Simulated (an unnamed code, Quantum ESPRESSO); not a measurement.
**Mode couplings of CoRe in the Bh ordering in a second program**

Wanted: phonons, linewidths and couplings of CoRe in the Bh ordering from a second program. The first relaxation steps of the session are not shown, so no cell shown is the starting entry, unless a step says so.

Calculated with the unnamed code and Quantum ESPRESSO 7.5; DFT PBEsol, scalar-relativistic, plane waves, PAW, in the first sound run; inputs show where later runs differ.

Report form: the programs' logs are mostly left out.

The structure was built from a prototype and need not be the compound's stable phase.

## 1. The cell after earlier relaxation steps

Symmetry: P-6m2, No. 187, hexagonal system. Conventional cell: a = 2.646 Å, b = 2.646 Å, c = 4.094 Å, α = 90.00°, β = 90.00°, γ = 120.00°. Co has 6 Re at 2.55 Å and 6 Co at 2.65 Å nearest. Nearest to Re lie 6 Co at 2.55 Å and 6 Re at 2.65 Å. Farther neighbours are not listed.

## 2. Tight relaxation

Residual forces and stress shift phonon frequencies, so the cell is relaxed again, with tight thresholds and the mesh and smearing of this input. Earlier relaxation steps are not shown.

Input file input.yaml:

```yaml
crystal:
  lattice:
    - [2.646468788, -2.9017e-06, 0.0]
    - [-1.323231881, 2.2919106516, 0.0]
    - [0.0, 0.0, 4.0940942599]
  atoms:
    - { symbol: Co, position: [0.3333333333, 0.6666666667, 0.25] }
    - { symbol: Re, position: [0.6666666667, 0.3333333333, 0.75] }
kpoints:
  mp_grid: { grid: [12, 12, 8] }
hamiltonian:
  xc: pbesol
scf:
  occupations: { method: methfessel_paxton, width: 0.2 }
output:
  forces: true
  stress: true
  eigenvalues: true
relax:
  adjacent_minimum: "off"
  f_tol: 0.001
  max_steps: 60
  cell: { stress_tol: 0.01 }
```

Command:

```bash
dft run input.yaml --threads 4 --pin off --max-ram 8192MiB --backend cpu --events-out ev --progress --plain --runs-dir out
```

Wall time 4.2 s (4 threads of Arm Neoverse V2, shared host); peak memory 0.39 GiB.

Little changed from the start: no atom moved by 0.005 Å and no cell edge by 0.1 %.

This step gave:

```
pressure          : 0.002430 GPa
volume per atom   : 12.41 Å³
metallic on mesh  : yes
gap on the k-mesh : 0 eV
```

The largest force is now zero by symmetry and the largest stress component 0.0055 GPa.

## 3. Second program, ground state

ph.x needs a tightly converged ground state on the same k mesh; the cell is that of the step before.

This step: DFT PBEsol, scalar-relativistic, plane waves, GBRV ultrasoft pseudopotentials (Quantum ESPRESSO 7.5).

Input file pw.in:

```
 &control
    calculation='scf',
    prefix='x',
    outdir='./tmp',
    pseudo_dir='./pseudo',
    tprnfor=.true.,
    tstress=.true.,
 /
 &system
    ibrav=0,
    nat=2,
    ntyp=2,
    ecutwfc=52.0,
    ecutrho=416.0,
    occupations='smearing',
    smearing='mp',
    degauss=0.01469973,
    nbnd=26,
 /
 &electrons
    conv_thr=1.0d-11,
    mixing_beta=0.5,
 /
ATOMIC_SPECIES
 Co     58.9332  Co.upf
 Re    186.2070  Re.upf
CELL_PARAMETERS angstrom
     2.646110718   -0.000002901    0.000000000
    -1.323052847    2.291600554    0.000000000
     0.000000000    0.000000000    4.094402761
ATOMIC_POSITIONS crystal
 Co     0.333333333   0.666666667   0.250000000
 Re     0.666666667   0.333333333   0.750000000
K_POINTS automatic
 10 10 6 0 0 0
```

Command:

```bash
OMP_NUM_THREADS=1 mpirun -n 4 pw.x -nk 4 -in pw.in > pw.x.log
```

Numbers from this step:

```
pressure : -0.9067 GPa
```

With these potentials, mesh and smearing the cell is at -0.91 GPa.

## 4. Second program, linear response: Methfessel–Paxton smearing of 0.2 eV

ph.x gives each mode's frequency and linewidth; λ of a mode follows from Gaussian double-delta sums over the k mesh, here at four widths.

Input file ph.in:

```
phonons and couplings
 &inputph
    prefix='x',
    outdir='./tmp',
    tr2_ph=1.0d-15,
    fildyn='x.dyn',
    fildvscf='dvscf',
    ldisp=.true.,
    nq1=2,
    nq2=2,
    nq3=2,
    electron_phonon='simple',
    el_ph_ngauss=0,
    el_ph_sigma=0.00734986,
    el_ph_nsigma=4,
    alpha_mix(1)=0.5,
    amass(1)=58.9332,
    amass(2)=186.207,
 /
```

Command:

```bash
OMP_NUM_THREADS=1 mpirun -n 4 ph.x -nk 4 -in ph.in > ph.x.log
```

This step gave:

| Quantity | Value |
| --- | --- |
| highest frequency, solved or plainly interpolated | 279.8 cm⁻¹ |
| omega log against width | 20.14, 21.61, 21.4, 21.16 meV, at widths 0.1 to 0.4 eV |

As ph.x prints them, no sum rule imposed; at the zone centre the sum is no linewidth. Double-delta sums:

```
q1   q2   q3  star  mode  omega (meV)  lambda_q, sigma 0.1 eV  lambda_q, sigma 0.2 eV  lambda_q, sigma 0.3 eV  lambda_q, sigma 0.4 eV  half width at sigma 0.2 (meV)
 0    0    0     1     1      -0.7507                       0                       0                       0                       0                        4.14e-5
 0    0    0     1     2       0.1447                       0                       0                       0                       0                        4.14e-5
 0    0    0     1     3       0.1447                       0                       0                       0                       0                        4.14e-5
 0    0    0     1     4        22.26                  0.2015                  0.1132                  0.0894                  0.0766                         0.1797
 0    0    0     1     5        22.26                  0.2015                  0.1132                  0.0894                  0.0766                         0.1797
 0    0    0     1     6        32.99                  0.0119                  0.0153                  0.0163                   0.017                        0.05323
 0    0  0.5     1     1        10.97                  0.0083                  0.0102                  0.0184                  0.0244                       0.003929
 0    0  0.5     1     2        10.97                  0.0083                  0.0102                  0.0184                  0.0244                       0.003929
 0    0  0.5     1     3        17.14                  0.2199                  0.0816                  0.0634                  0.0641                         0.0768
 0    0  0.5     1     4        17.14                  0.2199                  0.0816                  0.0634                  0.0641                         0.0768
 0    0  0.5     1     5        20.26                  0.0925                  0.0474                   0.051                  0.0509                        0.06232
 0    0  0.5     1     6        30.97                 6.00e-4                  0.0057                  0.0248                  0.0388                        0.01754
 0  0.5    0     3     1        14.03                  0.0061                  0.0762                  0.1154                  0.1285                        0.04806
 0  0.5    0     3     2        14.44                  0.0687                  0.1157                  0.1253                  0.1301                         0.0773
 0  0.5    0     3     3        24.12                  0.0265                  0.0593                  0.0628                  0.0666                         0.1105
 0  0.5    0     3     4        28.74                  0.0553                  0.1478                   0.154                  0.1446                         0.3913
 0  0.5    0     3     5        29.22                  0.0079                  0.0314                  0.0422                  0.0487                        0.08598
 0  0.5    0     3     6        30.93                  0.0288                  0.0662                  0.0717                  0.0689                         0.2028
 0  0.5  0.5     3     1        14.26                  0.0152                  0.0471                  0.0704                  0.0832                        0.03065
 0  0.5  0.5     3     2        16.96                  0.0148                  0.0365                  0.0503                  0.0618                        0.03366
 0  0.5  0.5     3     3        24.01                  0.0291                  0.0708                  0.0847                  0.0933                         0.1309
 0  0.5  0.5     3     4        26.54                  0.0025                  0.0237                  0.0393                  0.0465                        0.05356
 0  0.5  0.5     3     5        30.05                  0.0265                  0.0517                  0.0721                  0.0818                         0.1496
 0  0.5  0.5     3     6         34.7                  0.0062                  0.0301                  0.0385                  0.0373                         0.1161
```

Mean over the q mesh without its centre; few wavevectors enter, so none of the widths can be taken as converged. Table of coupling constant λ, lambda by Gaussian width:

```
Gaussian width (eV)  coupling constant λ, lambda
              0.100                        0.202
              0.200                        0.358
              0.300                        0.431
              0.400                        0.463
```

λ runs from 0.202 at 0.1 eV to 0.463 at 0.4 eV.

[end of part 1 of 2]

[Logs are printed without paths, hosts, clocks, repeated set-up lines and the standing remarks that a program may print on its own settings, such as how far it seeks lower states.]

[Hosts, paths, dates, database ids (printed as entryN), source tags and the programs' standing remarks are cut or masked in the printed files.]
